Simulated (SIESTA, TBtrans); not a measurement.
# Transport through 9 atomic layers of AlAs(001), As-terminated, between Au(100) leads (relaxed at zero bias, lead layers held), part 2 of 3

Aim: how much does the transmission of 9 atomic layers of AlAs(001), As-terminated, between Au(100) leads (relaxed at zero bias, lead layers held) hang on the level of theory, and what does each level cost? The current runs along the third cell vector; the first and last atoms are layers of the leads.

SIESTA 5.4.2 and TBtrans 5.4.2; PBE, numerical atomic orbitals (DZP), PseudoDojo norm-conserving files converted to PSML; other levels are named step by step (the session's first sound run).

So far. Step 2 (Relaxation with the leads held): The path lists 6 of the run's 7 geometries; the energy of the last one is missing from the table. From the first geometry to the last the energy changes by -0.372 eV. Step 3 (Bulk run of the lead): SIESTA lists orbital radii in bohr. The longest on the lead's atoms, 6.13 bohr, is 3.24 Å, so two such orbitals overlap up to 6.49 Å; the nearest atoms of layers two apart are 10.63 Å apart.

## Step 4: The junction at zero bias, case PBE, DZP, periodic

This step: PBE, numerical atomic orbitals (DZP), PseudoDojo norm-conserving files converted to PSML; periodic run of the junction (SIESTA 5.4.2).

System of this step: 9 atomic layers of AlAs(001), As-terminated, between Au(100) leads as built, then relaxed. The cell holds 35 atoms: 26 Au, 5 As and 4 Al. Cell: a = 4.170 Å, b = 4.170 Å, c = 39.385 Å, α = 90.0°, β = 90.0°, γ = 90.0°. Regions: left electrode layer, 8 atoms (8 Au); scattering region, 19 atoms (10 Au, 5 As and 4 Al); right electrode layer, 8 atoms (8 Au). The structure's axis is c.

The junction runs as a periodic cell, and its Hamiltonian is saved for the transmission.

Contents of DEV.fdf:

```
SystemLabel DEV
NumberOfAtoms 35
NumberOfSpecies 3
%block ChemicalSpeciesLabel
  1 79 Au
  2 33 As
  3 13 Al
%endblock ChemicalSpeciesLabel
LatticeConstant 1.0 Ang
%block LatticeVectors
  4.170000 0.000000 0.000000
  0.000000 4.170000 0.000000
  0.000000 0.000000 39.384954
%endblock LatticeVectors
AtomicCoordinatesFormat Ang
%block AtomicCoordinatesAndAtomicSpecies
  0.000000 0.000000 1.042500 1
  2.085000 2.085000 1.042500 1
  2.085000 0.000000 3.127500 1
  0.000000 2.085000 3.127500 1
  0.000000 0.000000 5.212500 1
  2.085000 2.085000 5.212500 1
  2.085000 0.000000 7.297500 1
  0.000000 2.085000 7.297500 1
  -0.000000 -0.000000 9.336282 1
  2.085000 2.085000 9.311682 1
  2.085000 -0.000000 11.263143 1
  -0.000000 2.085000 11.546944 1
  0.000000 0.000000 13.176898 2
  2.085000 -0.000000 14.522052 3
  2.085000 2.085000 15.885661 2
  0.000000 2.085000 17.268445 3
  -0.000000 0.000000 18.649466 2
  2.085000 -0.000000 20.030836 3
  2.085000 2.085000 21.414629 2
  -0.000000 2.085000 22.777916 3
  0.000000 0.000000 24.123339 2
  2.085000 0.000000 25.755474 1
  0.000000 2.085000 26.038073 1
  0.000000 -0.000000 27.976344 1
  2.085000 2.085000 28.003993 1
  2.085000 -0.000000 30.041101 1
  -0.000000 2.085000 30.043744 1
  0.000000 0.000000 32.087454 1
  2.085000 2.085000 32.087454 1
  2.085000 0.000000 34.172454 1
  0.000000 2.085000 34.172454 1
  0.000000 0.000000 36.257454 1
  2.085000 2.085000 36.257454 1
  2.085000 0.000000 38.342454 1
  0.000000 2.085000 38.342454 1
%endblock AtomicCoordinatesAndAtomicSpecies
XC.Functional GGA
XC.Authors PBE
PAO.BasisSize DZP
PAO.EnergyShift 0.01 Ry
PAO.SplitNorm 0.15
Mesh.Cutoff 300 Ry
ElectronicTemperature 300 K
Spin non-polarized
MaxSCFIterations 200
SCF.MustConverge true
SCF.DM.Tolerance 0.0001
SCF.H.Tolerance 0.001 eV
SCF.Mixer.Method Pulay
SCF.Mixer.Weight 0.05
SCF.Mixer.History 10
WriteMullikenPop 1
%block kgrid.MonkhorstPack
  6 0 0 0.0
  0 6 0 0.0
  0 0 2 0.0
%endblock kgrid.MonkhorstPack
%block TS.Elecs
  Left
  Right
%endblock TS.Elecs
%block TS.Elec.Left
  HS ELEC.TSHS
  DM-init bulk
  chemical-potential Left
  semi-inf-direction -A3
  electrode-position 1
  bulk true
  Eta 0.0001 eV
  Out-of-core true
  tbt.Out-of-core false
%endblock TS.Elec.Left
%block TS.Elec.Right
  HS ELEC.TSHS
  DM-init bulk
  chemical-potential Right
  semi-inf-direction +A3
  electrode-position end -1
  bulk true
  Eta 0.0001 eV
  Out-of-core true
  tbt.Out-of-core false
%endblock TS.Elec.Right
%block TS.ChemPots
  Left
  Right
%endblock TS.ChemPots
%block TS.ChemPot.Left
  mu V/2
  contour.eq
    begin
      C-Left
      T-Left
    end
%endblock TS.ChemPot.Left
%block TS.Contour.C-Left
  part circle
  from -130.0 eV + V/2 to -10 kT + V/2
  points 40
  method g-legendre
%endblock TS.Contour.C-Left
%block TS.Contour.T-Left
  part tail
  from prev to inf
  points 10
  method g-fermi
%endblock TS.Contour.T-Left
%block TS.ChemPot.Right
  mu -V/2
  contour.eq
    begin
      C-Right
      T-Right
    end
%endblock TS.ChemPot.Right
%block TS.Contour.C-Right
  part circle
  from -130.0 eV - V/2 to -10 kT - V/2
  points 40
  method g-legendre
%endblock TS.Contour.C-Right
%block TS.Contour.T-Right
  part tail
  from prev to inf
  points 10
  method g-fermi
%endblock TS.Contour.T-Right
TS.Elecs.Neglect.Principal true
TS.Contours.Eq.Pole 2.5 eV
%block TS.Contours.nEq
  neq
%endblock TS.Contours.nEq
%block TS.Contour.nEq.neq
  part line
  from -|V|/2 - 5 kT to |V|/2 + 5 kT
  delta 0.02 eV
  method mid-rule
%endblock TS.Contour.nEq.neq
Diag.ParallelOverK true
SaveElectrostaticPotential true
DM.UseSaveDM true
SolutionMethod diagon
TS.HS.Save true
```

On the command line:

```sh
> OMP_NUM_THREADS=1 mpirun -n 4 siesta DEV.fdf > periodic.scf0.out
```

The program printed:

```text
[set-up: chosen lines alone; mixer, timer, moment and ruler lines and repeats of a warning are left out throughout]
                           *  WELCOME TO SIESTA  *
reinit: Reading from file DEV.fdf
reinit: System Label: DEV
Semicore shell(s) with  8 electrons included in the valence for Au
Semicore shell(s) with 10 electrons included in the valence for As
# WARNING: This information might be incomplete!
siesta: System type = bulk
initatomlists: Number of atoms, orbitals, and projectors:     35   636   812
redata: Spin configuration                          = none
redata: Mesh Cutoff                                 =   300.0000 Ry
redata: Max. number of SCF Iter                     =      200
Total number of electrons:   581.000000
siesta: k-grid: Number of k-points = 46
Attempting to read DM from file... Failed...
InitMesh: MESH = 48 x 48 x 432 = 995328
InitMesh: Mesh cutoff (required, used) =   300.000   332.513 Ry
[...]
iscf     Eharris(eV)        E_KS(eV)     FreeEng(eV)     dDmax    Ef(eV) dHmax(eV)
   scf:    1  -110694.066849  -116555.646793  -116555.724730  1.708462 -0.294951369.581282
   scf:    2   158755.686305   -35587.123459   -35587.155644 21.251032  0.050984**********
   scf:    3  -115249.053754  -119027.264069  -119027.314025 21.491316 -1.047872104.219752
   scf:    4  -119467.657413  -119432.655987  -119432.688167  0.773690 -1.179665 22.045203
   scf:    5  -119382.447572  -119426.154030  -119426.182219  0.125833 -1.225445 33.659726
   scf:    6  -119458.782655  -119450.995260  -119451.022005  0.116406 -1.283058 12.586865
   scf:    7  -119511.128754  -119486.364465  -119486.379739  0.373246 -1.711678 10.093888
   scf:    8  -119495.377462  -119495.371510  -119495.390047  0.293400 -2.025833 10.502093
   scf:    9  -119495.888115  -119495.764846  -119495.784423  0.043469 -2.090325  9.830854
   scf:   10  -119497.331173  -119496.738447  -119496.756738  0.020465 -2.156190  5.565513
   scf:   11  -119497.326307  -119497.601658  -119497.616897  0.032364 -2.236781  2.217904
   scf:   12  -119497.643535  -119497.672268  -119497.688103  0.015599 -2.222578  0.913584
   scf:   13  -119497.683908  -119497.688351  -119497.704296  0.013133 -2.230265  0.321021
   scf:   14  -119497.687944  -119497.690353  -119497.706279  0.003481 -2.235914  0.365385
   scf:   15  -119497.690774  -119497.692330  -119497.708274  0.002567 -2.242915  0.331881
   scf:   16  -119497.693781  -119497.694139  -119497.710189  0.003057 -2.248351  0.149736
   scf:   17  -119497.695529  -119497.695112  -119497.711131  0.001560 -2.253991  0.094923
   scf:   18  -119497.695727  -119497.695498  -119497.711504  0.001986 -2.256503  0.040659
   scf:   19  -119497.695552  -119497.695534  -119497.711531  0.000377 -2.258036  0.042439
   scf:   20  -119497.695662  -119497.695603  -119497.711585  0.000707 -2.259159  0.020116
   scf:   21  -119497.695656  -119497.695632  -119497.711608  0.000623 -2.259989  0.004772
   scf:   22  -119497.695644  -119497.695638  -119497.711614  0.000174 -2.260175  0.004896
   scf:   23  -119497.695649  -119497.695644  -119497.711620  0.000200 -2.260320  0.004914
   scf:   24  -119497.695659  -119497.695652  -119497.711624  0.000265 -2.260246  0.001841
   scf:   25  -119497.695660  -119497.695656  -119497.711626  0.000154 -2.260242  0.001198
   scf:   26  -119497.695660  -119497.695658  -119497.711626  0.000070 -2.260237  0.001011
   scf:   27  -119497.695661  -119497.695659  -119497.711626  0.000051 -2.260287  0.000759
SCF Convergence by DM+H criterion
max |DM_out - DM_in|         :     0.0000506440
max |H_out - H_in|      (eV) :     0.0007593457
SCF cycle converged after 27 iterations
[...]
siesta: E_KS(eV) =          -119497.6957
[...]
Max    0.300062    constrained
[...]
siesta: Final energy (eV):
siesta:  Band Struct. =  -18807.856186
siesta:       Kinetic =   40521.210221
siesta:       Hartree =  188538.929760
siesta:         Edftu =       0.000000
siesta:       Eso     =       0.000000
siesta:    Ext. field =       0.000000
siesta:         Exch. =  -20515.872444
siesta:         Corr. =   -1252.962549
siesta:     Bulk bias =       0.000000
siesta:   Exch.-corr. =  -21768.834993
siesta:  Ion-electron = -420889.039808
siesta:       Ion-ion =   94100.039161
siesta:       Ekinion =       0.000000
siesta: D3 dispersion =       0.000000
siesta:         Total = -119497.695659
siesta:         Fermi =      -2.260287
[...]
WARNING: BASIS_ENTHALPY and BASIS_HARRIS_ENTHALPY files are deprecated. They will be removed in future releases.
[...]
Job completed
Job completed
```

The job ended after 6 min (4 MPI ranks of Arm Neoverse V1, shared host; peak memory 1.4 GiB).

Numbers from this step:

* free energy: -119497.7116 eV
* Fermi energy: -2.260 eV
* orbitals: 636
* lead step: -0.02243 eV

This run is periodic; the leads' self-energies come in only at the next step. Counted from each run's Fermi level, the end layer's on-site energies lie 0.022 eV from those of the bulk electrode, a small step on average.

## Step 5: T(E) at 0 V, case PBE, DZP, periodic

This step: PBE, numerical atomic orbitals (DZP), PseudoDojo norm-conserving files converted to PSML; Hamiltonian of the periodic cell between leads' self-energies (TBtrans 5.4.2).

T(E) comes from the Green function of the saved Hamiltonian with both leads attached, energy by energy.

Contents of TBT.fdf:

```
TS.Voltage 0 eV
TBT.HS DEV.TSHS
%block TBT.k
  12 0 0 0.0
  0 12 0 0.0
  0 0 1 0.0
%endblock TBT.k
%block TBT.Contour.line
  from -1.02 eV to 1.02 eV
  delta 0.04 eV
  method mid-rule
%endblock TBT.Contour.line
TBT.T.Bulk true
TBT.DOS.Gf true
TBT.T.Eig 0
TBT.Elecs.Eta 0.0001 eV
%include DEV.fdf
```

On the command line:

```sh
> OMP_NUM_THREADS=1 mpirun -n 4 tbtrans TBT.fdf > periodic.tbt0.out
```

The program printed:

```text
[set-up: chosen lines alone; mixer, timer, moment and ruler lines and repeats of a warning are left out throughout]
                           *  WELCOME TO TBtrans  *
reinit: Reading from file TBT.fdf
reinit: System Label: DEV
tbt: Number of transport k-points = 74
tbt: Electronic temperature (reference)             =  300.0000 K
tbt: No applied bias
tbt:           >> Electrodes <<
tbt: >> Left
tbt:   Chemical shift                               =    0.000000 eV
tbt:   Electronic temperature                       =  300.000000 K
tbt:   Electrode self-energy imaginary Eta          =  0.1000E-03 eV
tbt: >> Right
tbt:   Chemical shift                               =    0.000000 eV
tbt:   Electronic temperature                       =  300.000000 K
tbt:   Electrode self-energy imaginary Eta          =  0.1000E-03 eV
ts:              >> TBtrans contour <<
 Left principal cell is perfect!
 Right principal cell is perfect!
Region (19): [A]-device
  [ 9 -- 27 ]
  [ 1 -- 8 ]
  [ 9 -- 14 ]
  [ 28 -- 35 ]
  [ 21 -- 27 ]
Region (4): [TRI] device region
tbt: [memory] sum of electrode and sparse: 11.084 MB
tbt: Estimated file size of DEV.TBT.nc: 9.209 MB
[...]
Currents (ensure entire Fermi function window):
Left -> Right, V [V] / I [A]:  0.00000     V /  0.00000     A
Left -> Right, V [V] / P [W]:  0.00000     V /  0.00000     W
```

The job ended after 6.2 min (4 MPI ranks; peak memory 0.22 GiB).

This step gave:

```
transmission at the Fermi level : 0.02093
open channels of the lead       : 1.923
conductance                     : 0.02260 G₀
conductance per area            : 1.01e13 S/m²
```

One spin. Table of transmission by energy, zero at the Fermi level:

```csv
energy (eV),transmission
-1.000,0.0634
-0.960,0.0555
-0.880,0.0459
-0.840,0.0398
-0.800,0.0323
-0.720,0.0237
-0.680,0.0222
-0.640,0.0219
-0.560,0.0232
-0.520,0.0241
-0.440,0.0250
-0.400,0.0318
-0.360,0.0474
-0.280,0.0332
-0.240,0.0316
-0.200,0.0382
-0.160,0.0489
-0.120,0.0314
-0.080,0.0254
-0.040,0.0252
0.000,0.0209
0.040,0.0199
0.080,0.0223
0.120,0.0332
0.200,0.0255
0.240,0.0372
0.280,0.0362
0.320,0.0475
0.360,0.0348
0.400,0.0310
0.440,0.0302
0.520,0.0315
0.560,0.0334
0.640,0.0394
0.680,0.0441
0.720,0.0515
0.800,0.0641
0.840,0.0728
0.880,0.0827
0.920,0.101
0.960,0.0926
1.000,0.0855
```

At the mean Fermi level; k in fractions of b1, b2. Transmission by k, the first 40 of 74 rows:

```csv
k1,k2,weight,t
-0.4167,0,0.01389,0.09237
-0.3333,0,0.01389,0.06817
-0.25,0,0.01389,0.06228
-0.1667,0,0.01389,0.04869
-0.08333,0,0.01389,0.08189
0,0,0.006944,0.2356
0.5,0,0.006944,0.1169
-0.4167,0.08333,0.01389,0.02079
-0.3333,0.08333,0.01389,0.01373
-0.25,0.08333,0.01389,0.007836
-0.1667,0.08333,0.01389,0.02967
-0.08333,0.08333,0.01389,0.04878
0,0.08333,0.01389,0.08155
0.08333,0.08333,0.01389,0.04878
0.1667,0.08333,0.01389,0.02967
0.25,0.08333,0.01389,0.007836
0.3333,0.08333,0.01389,0.01373
0.4167,0.08333,0.01389,0.02079
0.5,0.08333,0.01389,0.02662
-0.4167,0.1667,0.01389,6.07e-4
-0.3333,0.1667,0.01389,0.00209
-0.25,0.1667,0.01389,0.003999
-0.1667,0.1667,0.01389,0.005734
-0.08333,0.1667,0.01389,0.0315
0,0.1667,0.01389,0.04752
0.08333,0.1667,0.01389,0.0315
0.1667,0.1667,0.01389,0.005734
0.25,0.1667,0.01389,0.003999
0.3333,0.1667,0.01389,0.00209
0.4167,0.1667,0.01389,6.07e-4
0.5,0.1667,0.01389,0.003181
-0.4167,0.25,0.01389,0.007059
-0.3333,0.25,0.01389,0.003824
-0.25,0.25,0.01389,4.18e-4
-0.1667,0.25,0.01389,0.003978
-0.08333,0.25,0.01389,0.007748
0,0.25,0.01389,0.06211
0.08333,0.25,0.01389,0.007748
0.1667,0.25,0.01389,0.003978
0.25,0.25,0.01389,4.18e-4
```

Mulliken DOS an atom, one spin over height of the atomic layer and energy from the Fermi level.

Ten even steps from '0' (0.017 states/eV) to '9' (0.282 states/eV), each cell a mean:
```
43331211133344
44331101133344
43321101123344
43320000023344
43320000013344
43310000013344
44410000014444
55920000029555
45920000029544
44720000129544
44620000015434
45721000127545
45721000129645
55711000127554
45821000128544
55821000128544
44611000116444
44511000115444
45611000116544
55611000127654
56721000127654
55611000126555
```
Columns: height of the atomic layer (Å) from 9.32 to 30.0 (not evenly spaced); rows upwards: energy from the Fermi level (eV) from -1 to 1.

One spin. The open channels of the lead by energy, zero at the Fermi level:

```csv
energy (eV),open channels of the lead
-1.000,1.62
-0.920,1.62
-0.800,1.62
-0.720,1.67
-0.600,1.70
-0.520,1.76
-0.440,1.78
-0.320,1.76
-0.240,1.81
-0.160,1.81
-0.040,1.92
0.000,1.92
0.040,1.92
0.160,1.92
0.240,1.92
0.320,1.98
0.440,1.98
0.520,1.92
0.600,1.98
0.720,2.01
0.800,2.06
0.920,2.06
1.000,2.15
```

One spin; device region. Table of density of states, device by energy, zero at the Fermi level; read off at these points:

energy (eV), density of states, device (states/eV) and a bar from the least value:
```
   -1.000       2.42 ###############
   -0.920       2.29 ############
   -0.840       3.11 ##############################
   -0.800       2.31 #############
   -0.720       2.12 #########
   -0.600       1.98 ######
   -0.520       1.99 ######
   -0.440       2.31 #############
   -0.360       2.46 ################
   -0.320       2.27 ############
   -0.240       2.35 #############
   -0.160       2.20 ##########
   -0.120       2.57 ##################
   -0.040       2.36 ##############
    0.000       1.94 #####
    0.040       1.87 ###
    0.120       2.30 ############
    0.160       2.20 ##########
    0.240       2.46 ################
    0.280       2.78 #######################
    0.320       2.73 ######################
    0.440       1.78 #
    0.520       1.72 
    0.600       1.72 
    0.720       1.76 #
    0.800       1.83 ##
    0.920       2.14 #########
    1.000       1.93 ####
```

The conductance is 0.0226 G0. By hand: With G0 = 2e²/h = 77.48 µS, G = 0.0226 × 77.48 µS = 1.75 µS, a resistance of 571 kΩ a cell. Per area that is a resistance of 0.0993 Ω µm². The largest transmission lies at normal incidence, 0.24.

(Continued in part 3 of 3.)

[Logs are printed without paths, hosts, clocks, repeated set-up lines and the standing remarks that a program may print on its own settings, such as how far it seeks lower states.]

[Hosts, paths, dates, database ids (printed as entryN), source tags and the programs' standing remarks are cut or masked in the printed files.]

[The hand estimate by Mott's formula is printed only where it lies within 25 % of the full integral.]
